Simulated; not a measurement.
# Ti2NCl2 MXene bilayer (AB) in a perpendicular field, part 3 of 3

What dipole does a perpendicular field induce in the Ti2NCl2 MXene bilayer (AB)? A positive field points along +c.

Plane-wave DFT, PBE-D3(BJ), built-in PAW.

So far. Step 8 (Single point, field 0.3 V/Å): The dipole is 0.229 e·Å. Step 9 (Response, atoms held): The induced dipole is that of a conductor 15.60 Å thick.

## 10. Relaxing in the field, field 0.1 V/Å

This step: plane-wave DFT, PBE-D3(BJ), built-in PAW.

Now the atoms may follow the field. A weak field makes forces of meV/Å to tens of meV/Å, so the force tolerance is set well below the usual one.

input.yaml reads:

```yaml
crystal:
  lattice:
    - [3.1988240726, 0.0, 0.0]
    - [-1.5994120363, 2.7702629091, 0.0]
    - [0.0, 0.0, 32.2005943076]
  atoms:
    - { symbol: Cl, position: [0.3333333333, 0.6666666667, 0.279497947] }
    - { symbol: Ti, position: [0.6666666667, 0.3333333333, 0.3316573414] }
    - { symbol: "N", position: [0.0, 0.0, 0.3632107103] }
    - { symbol: Ti, position: [0.3333333333, 0.6666666667, 0.3947881546] }
    - { symbol: Cl, position: [0.6666666667, 0.3333333333, 0.4467845184] }
    - { symbol: Cl, position: [0.6666666667, 0.3333333333, 0.5532154801] }
    - { symbol: Ti, position: [0.0, 0.0, 0.6052118445] }
    - { symbol: "N", position: [0.3333333333, 0.6666666667, 0.6367892891] }
    - { symbol: Ti, position: [0.6666666667, 0.3333333333, 0.668342658] }
    - { symbol: Cl, position: [0.0, 0.0, 0.720502053] }
kpoints:
  mp_grid: { grid: [12, 12, 1] }
hamiltonian:
  xc: pbe
  dispersion: d3bj
scf:
  occupations: { method: fermi_dirac, width: 0.02585 }
  convergence: { dr2_threshold: 1.0e-10 }
efield:
  axis: 3
  dipole_correction: true
  ramp_position: 0.9602
  ramp_width: 0.0795
  amplitude: 0.1
relax:
  f_tol: 0.001
  max_steps: 60
output:
  write_potential: true
  write_density: true
  volumetric_format: npy
```

Run with:

```sh
> dft run input.yaml --threads 4 --pin off --max-ram 12288MiB --backend cpu --events-out ev --progress --plain --runs-dir out
```

Numbers of over 12 decimals in the logs are rounded to 6 here.

What it wrote:

```text
[...]
Crystal: 10 atoms, lattice volume = 285.348 Å³
Basis set: ecut = 420 eV, 5651 PW (Γ), exchange–correlation on 48×48×432 points (8 copies of the dense FFT grid, shifted against one another)
Bands: 53, of which v1, the nominal top of the filled ones, is band 43 counted from 1 (42 counted from 0)
Symmetry: 6 space group operations
k-points: 19 of 144 (time reversal used)
[...]
SCF iter   1: F=—  HF=-15111.901511 eV  |F-HF|=—  |Δ(HF+E_count)|=         —  Δρ=7.51e-2  dr2=3.39e1  ethr=3.10e-3  p=0.079 e·Å  D=5.03e-2 V/Å  ΔV_dip=-1.62 eV  dr2_dipole=3.21e-5  V_vac-E_F(+/−)=7.78/6.50 eV  ⟨swp⟩=8.4  Hψ=4422  notcnv=0  defer=2
[...]
SCF iter  12: F=-15104.505649 eV  HF=-15104.505649 eV  |F-HF|=4.17e-10  |Δ(HF+E_count)|=   3.83e-9  Δρ=8.46e-8  dr2=3.12e-11  ethr=1.00e-12  p=0.076 e·Å  D=4.85e-2 V/Å  ΔV_dip=-1.56 eV  dr2_dipole=6.06e-12  V_vac-E_F(+/−)=4.90/3.56 eV  ⟨swp⟩=8.3  Hψ=5906  notcnv=0
SCF 1 converged in 12 iterations: F = -15104.505649 eV  dr2 = 3.12e-11
[...]
relax step   1: F+E_penalty+E_count = -15104.50564873 eV  Δ(F+E_penalty+E_count) = +0.000e0 eV  max|allowed force component| = 3.760e-2 eV/Å  Δτ_max = 0.0000 Å  (12 SCF iters, accepted)
[...]
SCF iter   8: F=-15104.505697 eV  HF=-15104.505697 eV  |F-HF|=4.00e-10  |Δ(HF+E_count)|=   7.91e-9  Δρ=8.06e-8  dr2=4.97e-11  ethr=1.00e-12  p=0.077 e·Å  D=4.90e-2 V/Å  ΔV_dip=-1.58 eV  dr2_dipole=1.52e-11  V_vac-E_F(+/−)=4.89/3.57 eV  ⟨swp⟩=7.9  Hψ=5524  notcnv=0
SCF 2 converged in 8 iterations: F = -15104.505697 eV  dr2 = 4.97e-11
relax step   2: F+E_penalty+E_count = -15104.50569688 eV  Δ(F+E_penalty+E_count) = -4.815e-5 eV  max|allowed force component| = 4.796e-3 eV/Å  Δτ_max = 0.0019 Å  (8 SCF iters, accepted)
SCF iter   1: F=—  HF=-15104.505801 eV  |F-HF|=—  |Δ(HF+E_count)|=         —  Δρ=1.35e-4  dr2=2.18e-4  ethr=2.51e-5  p=0.077 e·Å  D=4.90e-2 V/Å  ΔV_dip=-1.58 eV  dr2_dipole=6.64e-6  V_vac-E_F(+/−)=4.89/3.57 eV  ⟨swp⟩=1.0  Hψ=1311  notcnv=0  defer=43
[...]
SCF iter   7: F=-15104.505699 eV  HF=-15104.505699 eV  |F-HF|=1.95e-9  |Δ(HF+E_count)|=   8.47e-9  Δρ=1.34e-7  dr2=5.07e-11  ethr=1.00e-12  p=0.077 e·Å  D=4.90e-2 V/Å  ΔV_dip=-1.58 eV  dr2_dipole=2.45e-12  V_vac-E_F(+/−)=4.89/3.57 eV  ⟨swp⟩=6.9  Hψ=6525  notcnv=0
SCF 3 converged in 7 iterations: F = -15104.505699 eV  dr2 = 5.07e-11
relax step   3: F+E_penalty+E_count = -15104.50569881 eV  Δ(F+E_penalty+E_count) = -1.933e-6 eV  max|allowed force component| = 2.609e-3 eV/Å  Δτ_max = 0.0017 Å  (7 SCF iters, accepted)
[...]
relax step   4: F+E_penalty+E_count = -15104.50569951 eV  Δ(F+E_penalty+E_count) = -6.962e-7 eV  max|allowed force component| = 1.410e-3 eV/Å  Δτ_max = 0.0006 Å  (6 SCF iters, accepted)
SCF iter   1: F=—  HF=-15104.505797 eV  |F-HF|=—  |Δ(HF+E_count)|=         —  Δρ=1.23e-5  dr2=1.67e-6  ethr=1.96e-8  p=0.077 e·Å  D=4.90e-2 V/Å  ΔV_dip=-1.58 eV  dr2_dipole=2.65e-8  V_vac-E_F(+/−)=4.89/3.57 eV  ⟨swp⟩=2.0  Hψ=1654  notcnv=0  defer=43
[...]
SCF iter   5: F=-15104.505700 eV  HF=-15104.505700 eV  |F-HF|=1.91e-10  |Δ(HF+E_count)|=   8.38e-9  Δρ=1.22e-7  dr2=5.79e-11  ethr=1.00e-12  p=0.077 e·Å  D=4.90e-2 V/Å  ΔV_dip=-1.58 eV  dr2_dipole=4.40e-15  V_vac-E_F(+/−)=4.89/3.57 eV  ⟨swp⟩=7.1  Hψ=6294  notcnv=0
SCF 5 converged in 5 iterations: F = -15104.505700 eV  dr2 = 5.79e-11
relax step   5: F+E_penalty+E_count = -15104.50569965 eV  Δ(F+E_penalty+E_count) = -1.417e-7 eV  max|allowed force component| = 3.176e-4 eV/Å  Δτ_max = 0.0002 Å  (5 SCF iters, accepted)
[...]
the band table was solved once a step of the walk had ended and its energy, with any forces and stress, was formed, with the checks that follow a solve (5765 applications of the Hamiltonian). They found nothing against the state; the energy, forces and stress were not computed again (output.eigenvalues in the input reference)
[...]
SCF converged after 5 iterations
Free energy (F): -15104.505700 eV
[...]
Internal energy: -15104.493443 eV  (E = F + TS)
E sigma→0 (E₀):  -15104.499571 eV
Entropy (-TS):   -0.012257 eV (-1.226 meV/atom)
Fermi energy:    3.909662 eV
Dipole field:    D = 0.049013 V/Å  (p = 0.077290 e·Å, saw-weighted, corrected)
Work function:   not extracted (applied field tilts the vacuum); planar V_es + V_field profile in the machine report
[...]
--- Forces (eV/Å), atoms counted from 1 ---
  atom   1  Cl     0.00000000    -0.00000000    -0.00004780
  atom   2  Ti    -0.00000000     0.00000000     0.00005420
  atom   3  N      0.00000000    -0.00000000    -0.00010921
  atom   4  Ti     0.00000000    -0.00000000     0.00028209
  atom   5  Cl    -0.00000000     0.00000000    -0.00020805
  atom   6  Cl     0.00000000     0.00000000    -0.00018415
  atom   7  Ti    -0.00000000     0.00000000     0.00031789
  atom   8  N     -0.00000000     0.00000000    -0.00021179
  atom   9  Ti     0.00000000    -0.00000000     0.00012685
  atom  10  Cl    -0.00000000     0.00000000    -0.00001757
  max |Σ_I F_I| component: 2.45e-6 eV/Å
--- Band table (eV; the first three rows and the last of 19) ---
  k-point 0: bands = [... 39 lower, 0.9766, 3.1562, 3.1562, 3.1567, 3.1567, 4.2914, 4.3256, 5.1089, ... 6 higher]
  k-point 1: bands = [... 39 lower, 0.8337, 3.0729, 3.0763, 3.2933, 3.2951, 4.2942, 4.3276, 4.9520, ... 6 higher]
  k-point 2: bands = [... 39 lower, 0.5311, 2.7601, 2.7755, 3.6198, 3.6236, 4.2995, 4.3344, 4.8554, ... 6 higher]
  k-point 18: bands = [... 39 lower, -0.6544, 3.8085, 3.8465, 3.8514, 3.8919, 3.8961, 3.8973, 5.7034, ... 6 higher]
--- Relaxed structure (5 steps of the walk, 5 accepted, 0 SCFs on fresh bases) ---
  F+E_penalty+E_count = -15104.50569965 eV   max|allowed force component| = 3.176e-4 eV/Å
  atoms:
    - { symbol: Cl, position: [0.333333, 0.666667, 0.279477] }
    - { symbol: Ti, position: [0.666667, 0.333333, 0.331690] }
[...]
- { symbol: Ti, position: [0.333333, 0.666667, 0.394820] }
    - { symbol: Cl, position: [0.666667, 0.333333, 0.446816] }
    - { symbol: Cl, position: [0.666667, 0.333333, 0.553193] }
[...]
- { symbol: N, position: [0.333333, 0.666667, 0.636768] }
    - { symbol: Ti, position: [0.666667, 0.333333, 0.668366] }
    - { symbol: Cl, position: [-1.7813994617242983e-17, -2.2204460492583916e-17, 0.720457] }
```

Elapsed: 22 s, on 4 threads of Intel Xeon Platinum 8488C (Sapphire Rapids), shared host; peak memory 0.84 GiB.

Hardly anything moved in the relaxation; the energy changed by under 0.2 meV an atom.

Numbers from this step:

* energy at zero smearing: -15104.4996 eV
* dipole along the normal: 0.07729 e·Å

The relaxation took 5 steps and lowered the energy by 5.1e-5 eV; the largest force on the free atoms ends at 3.2e-4 eV/Å.

The dipole is 0.0773 e·Å.

## 11. Relaxing in the field, field -0.1 V/Å

The opposite sign, again from the field-free geometry; the difference of the two cancels what relaxes without a field.

input.yaml: that of step 10 with these lines changed.

```diff
@@ -29,3 +29,3 @@
   ramp_width: 0.0795
-  amplitude: 0.1
+  amplitude: -0.1
 relax:
```

What it wrote:

```text
[...]
Crystal: 10 atoms, lattice volume = 285.348 Å³
Basis set: ecut = 420 eV, 5651 PW (Γ), exchange–correlation on 48×48×432 points (8 copies of the dense FFT grid, shifted against one another)
Bands: 53, of which v1, the nominal top of the filled ones, is band 43 counted from 1 (42 counted from 0)
Symmetry: 6 space group operations
k-points: 19 of 144 (time reversal used)
[...]
- { symbol: Ti, position: [0.666667, 0.333333, 0.331634] }
[...]
- { symbol: Ti, position: [0.333333, 0.666667, 0.394820] }
    - { symbol: Cl, position: [0.666667, 0.333333, 0.446807] }
    - { symbol: Cl, position: [0.666667, 0.333333, 0.553184] }
[...]
- { symbol: N, position: [0.333333, 0.666667, 0.636768] }
    - { symbol: Ti, position: [0.666667, 0.333333, 0.668310] }
[...]
[key lines of the parts left out:]
SCF converged after 5 iterations
Free energy (F): -15104.505700 eV
Fermi energy:    3.909498 eV
Dipole field:    D = -0.049013 V/Å  (p = -0.077291 e·Å, saw-weighted, corrected)
```

The job ended after 22 s (4 threads; peak memory 0.84 GiB).

No atom moved by 0.005 Å in the relaxation.

Numbers from this step:

- dipole along the normal: -0.07729 e·Å

The relaxation took 5 steps and lowered the energy by 5.1e-5 eV; the largest force on the free atoms ends at 3.2e-4 eV/Å.

The dipole is -0.0773 e·Å.

## 12. Response, atoms relaxed

This step: plane-wave DFT, PBE-D3(BJ), built-in PAW; response to a field along the normal, atoms relaxed.

The same analysis on the two relaxed runs holds the ionic part too; their mesh is coarser, so small differences from the held value can come from that.

Numbers from this step:

| Quantity | Value |
| --- | --- |
| equivalent conductor thickness p/(ε₀AE) | 15.78 Å |

Table of dipole of the cell by applied field:

```csv
applied field (V/Å),dipole of the cell (e·Å)
-0.1000,-0.0773
0.1000,0.0773
```

Local field over the applied field, running mean. From the potentials at -0.1 and 0.1 V/Å; running mean over 2.5 Å. The local field over applied field by z:

```csv
z (Å),local field over applied field
4.5,1.000
5.0,0.999
5.5,0.995
6.0,0.982
6.5,0.939
7.0,0.808
7.5,0.684
8.0,0.598
8.5,0.458
9.0,0.274
9.5,0.170
10.0,0.0578
10.5,-0.0265
11.0,-0.0534
11.5,-0.0219
12.0,0.0163
12.5,0.0624
13.0,0.0298
13.5,-0.00160
14.0,-0.00685
14.5,-0.00869
15.0,-0.0196
15.5,-0.0161
16.0,2.7e-4
16.5,-0.00932
17.0,-0.0209
17.5,-0.0123
18.0,-0.00630
18.5,-0.00731
19.0,0.0136
19.5,0.0605
20.0,0.0360
20.5,-0.00768
21.0,-0.0410
21.5,-0.0471
22.0,0.0130
22.5,0.138
23.0,0.218
23.5,0.380
24.0,0.554
24.5,0.651
25.0,0.745
25.5,0.904
26.0,0.970
26.5,0.991
27.0,0.998
27.5,0.999
28.0,1.000
```

Electrons, planar mean, per unit field. The induced electron density by z:

z (Å), induced electron density (e/Å³ per V/Å) and a bar from the least value:
```
        5     0.0000 ##############
        6     0.0001 ##############
        7     0.0008 ##############
        8     0.0073 ####################
        9     0.0014 ###############
       10    -0.0153 #
       11     0.0174 ############################
       12     0.0011 ###############
       13     0.0000 ##############
       14    -0.0007 #############
       15     0.0011 ###############
       16     0.0000 ##############
       17    -0.0010 #############
       18     0.0001 ##############
       19     0.0002 ##############
       20    -0.0008 #############
       21    -0.0165 
       22     0.0199 ##############################
       23     0.0008 ##############
       24    -0.0100 #####
       25    -0.0013 #############
       26    -0.0001 ##############
       27     0.0000 ##############
       28     0.0000 ##############
```

The induced dipole is that of a conductor 15.78 Å thick.

## 13. Varying the input: accuracy = "medium"

This step: plane-wave DFT, PBE-D3(BJ), built-in PAW.

A run with a changed input: it repeats the earlier run at 0.05 V/Å with accuracy to medium.

input.yaml: that of step 11 with these lines changed.

```diff
@@ -17,3 +17,6 @@
 kpoints:
-  mp_grid: { grid: [12, 12, 1] }
+  mp_grid: { grid: [18, 18, 1] }
+  band_path:
+    path: [[0, 0, 0], [0.5, 0, 0], [0.33333333, 0.33333333, 0], [0, 0, 0]]
+    npoints: 16
 hamiltonian:
@@ -27,8 +30,5 @@
   dipole_correction: true
-  ramp_position: 0.9602
-  ramp_width: 0.0795
-  amplitude: -0.1
-relax:
-  f_tol: 0.001
-  max_steps: 60
+  ramp_position: 0.97
+  ramp_width: 0.06
+  amplitude: 0.05
 output:
@@ -37 +37,2 @@
   volumetric_format: npy
+accuracy: medium
```

What it wrote:

```text
[...]
Crystal: 10 atoms, lattice volume = 285.348 Å³
Basis set: ecut = 420 eV, 5651 PW (Γ)
Bands: 53, of which v1, the nominal top of the filled ones, is band 43 counted from 1 (42 counted from 0)
Symmetry: 6 space group operations
k-points: 37 of 324 (time reversal used)
[...]
SCF iter   1: F=—  HF=-15111.902922 eV  |F-HF|=—  |Δ(HF+E_count)|=         —  Δρ=7.51e-2  dr2=3.39e1  ethr=3.10e-3  p=0.040 e·Å  D=2.52e-2 V/Å  ΔV_dip=-0.81 eV  dr2_dipole=1.15e-4  V_vac-E_F(+/−)=7.50/6.83 eV  ⟨swp⟩=8.2  Hψ=8568  notcnv=0  defer=1
[...]
SCF iter  14: F=-15104.513463 eV  HF=-15104.513463 eV  |F-HF|=8.19e-11  |Δ(HF+E_count)|=  3.27e-11  Δρ=3.87e-8  dr2=4.85e-12  ethr=1.00e-12  p=0.038 e·Å  D=2.42e-2 V/Å  ΔV_dip=-0.78 eV  dr2_dipole=7.55e-14  V_vac-E_F(+/−)=4.61/3.91 eV  ⟨swp⟩=2.0  Hψ=3691  notcnv=0
SCF 1 converged in 14 iterations: F = -15104.513463 eV  dr2 = 4.85e-12
[...]
SCF converged after 14 iterations
Free energy (F): -15104.513463 eV
[...]
Internal energy: -15104.503187 eV  (E = F + TS)
E sigma→0 (E₀):  -15104.508325 eV
Entropy (-TS):   -0.010276 eV (-1.028 meV/atom)
Fermi energy:    3.897585 eV
Dipole field:    D = 0.024222 V/Å  (p = 0.038197 e·Å, saw-weighted, corrected)
Work function:   not extracted (applied field tilts the vacuum); planar V_es + V_field profile in the machine report
[...]
--- Band table (eV; the first three rows and the last of 37) ---
  k-point 0: bands = [... 39 lower, 0.9777, 3.1547, 3.1547, 3.1554, 3.1554, 4.2937, 4.3274, 5.1087, ... 6 higher]
  k-point 1: bands = [... 39 lower, 0.9106, 3.1216, 3.1234, 3.2183, 3.2196, 4.2946, 4.3280, 5.0160, ... 6 higher]
  k-point 2: bands = [... 39 lower, 0.7412, 2.9930, 2.9995, 3.3864, 3.3890, 4.2986, 4.3310, 4.8968, ... 6 higher]
  k-point 36: bands = [... 39 lower, -0.6534, 3.8075, 3.8465, 3.8490, 3.8923, 3.8949, 3.8950, 5.7048, ... 6 higher]
```

Run time: 23 s. Hardware: 4 threads; peak memory 1 GiB; 90 s of CPU time.

Numbers from this step:

- energy at zero smearing: -15104.5083 eV
- dipole along the normal: 0.03820 e·Å

Electronic bands along the path, in eV, zero at the Fermi level:

```csv
point,band 41,band 42,band 43,band 44,band 45,band 46,band 47,band 48
Γ,-0.74,-0.74,-0.74,-0.74,0.40,0.43,1.21,1.22
halfway,-1.56,-1.53,0.13,0.13,0.42,0.48,1.12,1.23
M,-2.20,-2.17,1.06,1.06,1.23,1.23,1.73,1.74
halfway,-1.41,-1.37,0.60,0.60,0.79,0.81,1.61,1.63
K,-0.09,-0.05,-0.05,-0.01,0.00,0.00,1.81,1.83
halfway,-1.23,-1.16,-0.42,-0.41,0.98,1.01,1.26,1.31
Γ,-0.74,-0.74,-0.74,-0.74,0.40,0.43,1.21,1.22
```

```csv
quantity,this run,earlier run,difference
dipole along the normal (e·Å),0.03820,0.03820,0
```

The dipole moves by under 0.5 % or 5e-5 e·Å.

Of the bands kept, 4 cross the Fermi level on this path.

## 14. Varying the input: scf.occupations.width = 0.025

Another changed input: it repeats the earlier run at 0.05 V/Å with scf.occupations.width from 0.02585 to 0.025.

input.yaml: that of step 13 with these lines changed.

```diff
@@ -25,3 +25,3 @@
 scf:
-  occupations: { method: fermi_dirac, width: 0.02585 }
+  occupations: { method: fermi_dirac, width: 0.025 }
   convergence: { dr2_threshold: 1.0e-10 }
@@ -37,2 +37 @@
   volumetric_format: npy
-accuracy: medium
```

What it wrote:

```text
[...]
Crystal: 10 atoms, lattice volume = 285.348 Å³
Basis set: ecut = 420 eV, 5651 PW (Γ)
Bands: 53, of which v1, the nominal top of the filled ones, is band 43 counted from 1 (42 counted from 0)
Symmetry: 6 space group operations
k-points: 37 of 324 (time reversal used)
[...]
SCF iter   1: F=—  HF=-15111.902650 eV  |F-HF|=—  |Δ(HF+E_count)|=         —  Δρ=7.51e-2  dr2=3.39e1  ethr=3.10e-3  p=0.040 e·Å  D=2.52e-2 V/Å  ΔV_dip=-0.81 eV  dr2_dipole=1.16e-4  V_vac-E_F(+/−)=7.50/6.83 eV  ⟨swp⟩=8.2  Hψ=8568  notcnv=0  defer=1
[...]
SCF iter  13: F=-15104.513128 eV  HF=-15104.513128 eV  |F-HF|=5.09e-11  |Δ(HF+E_count)|=  1.87e-10  Δρ=8.04e-8  dr2=1.33e-11  ethr=1.00e-12  p=0.038 e·Å  D=2.42e-2 V/Å  ΔV_dip=-0.78 eV  dr2_dipole=1.27e-13  V_vac-E_F(+/−)=4.61/3.91 eV  ⟨swp⟩=15.3  Hψ=7489  notcnv=0
SCF 1 converged in 13 iterations: F = -15104.513128 eV  dr2 = 1.33e-11
[...]
SCF converged after 13 iterations
Free energy (F): -15104.513128 eV
[...]
Internal energy: -15104.503357 eV  (E = F + TS)
E sigma→0 (E₀):  -15104.508242 eV
Entropy (-TS):   -0.009772 eV (-0.977 meV/atom)
Fermi energy:    3.897555 eV
Dipole field:    D = 0.024223 V/Å  (p = 0.038198 e·Å, saw-weighted, corrected)
Work function:   not extracted (applied field tilts the vacuum); planar V_es + V_field profile in the machine report
[...]
--- Band table (eV; the first three rows and the last of 37) ---
  k-point 0: bands = [... 39 lower, 0.9777, 3.1548, 3.1548, 3.1554, 3.1554, 4.2937, 4.3274, 5.1087, ... 6 higher]
  k-point 1: bands = [... 39 lower, 0.9106, 3.1216, 3.1234, 3.2184, 3.2197, 4.2947, 4.3281, 5.0161, ... 6 higher]
  k-point 2: bands = [... 39 lower, 0.7412, 2.9931, 2.9995, 3.3864, 3.3890, 4.2987, 4.3310, 4.8969, ... 6 higher]
  k-point 36: bands = [... 39 lower, -0.6534, 3.8076, 3.8466, 3.8491, 3.8923, 3.8949, 3.8950, 5.7048, ... 6 higher]
```

The job ended after 22 s (4 threads; peak memory 1 GiB; 87 s of CPU time).

This step gave:

| Item | Value |
| --- | --- |
| energy at zero smearing | -15104.5082 eV |

Electronic bands along the path, in eV, zero at the Fermi level:

```csv
point,band 41,band 42,band 43,band 44,band 45,band 46,band 47,band 48
Γ,-0.74,-0.74,-0.74,-0.74,0.40,0.43,1.21,1.22
halfway,-1.56,-1.53,0.13,0.13,0.42,0.48,1.12,1.23
M,-2.20,-2.17,1.06,1.06,1.23,1.23,1.73,1.74
halfway,-1.41,-1.37,0.60,0.60,0.79,0.81,1.61,1.63
K,-0.09,-0.05,-0.05,-0.01,0.00,0.00,1.81,1.83
halfway,-1.23,-1.16,-0.42,-0.41,0.98,1.02,1.26,1.31
Γ,-0.74,-0.74,-0.74,-0.74,0.40,0.43,1.21,1.22
```

```csv
quantity,this run,earlier run,difference
dipole along the normal (e·Å),0.03820,0.03820,6.3e-7
```

The dipole moves by under 0.5 % or 5e-5 e·Å. The run took 13 SCF cycles against 14.

Of the bands kept, 4 cross the Fermi level on this path.

## 15. Results

```
gap without field                             : none
work function, upper face                     : 4.27 eV
equivalent conductor thickness, atoms held    : 15.6 Å
equivalent conductor thickness, atoms relaxed : 15.8 Å
```

**Reading.** The induced dipole equals that of a perfect conductor 15.60 Å thick, while the outer atoms lie 14.20 Å apart. Letting the atoms follow the field adds 0.18 Å to the equivalent conductor thickness: the ionic part of the response. There is no gap over 0.03 eV, with or without the field. The first relaxation ran with spin and lost its moment, and the later runs have none; other magnetic states were not tried. The MXene's terminations sit over the metal atoms of its far layer; the site over carbon or nitrogen, which some compounds prefer, was not run.

[Logs are printed without paths, hosts, clocks, repeated set-up lines and the standing remarks that a program may print on its own settings, such as how far it seeks lower states.]

[Hosts, paths, dates, database ids (printed as entryN), source tags and the programs' standing remarks are cut or masked in the printed files.]

[Maps of the electrostatic potential energy from the program leave out the sawtooth potential of an applied field or a dipole correction, so their vacuum need not be flat; planar profiles and work functions include it.]
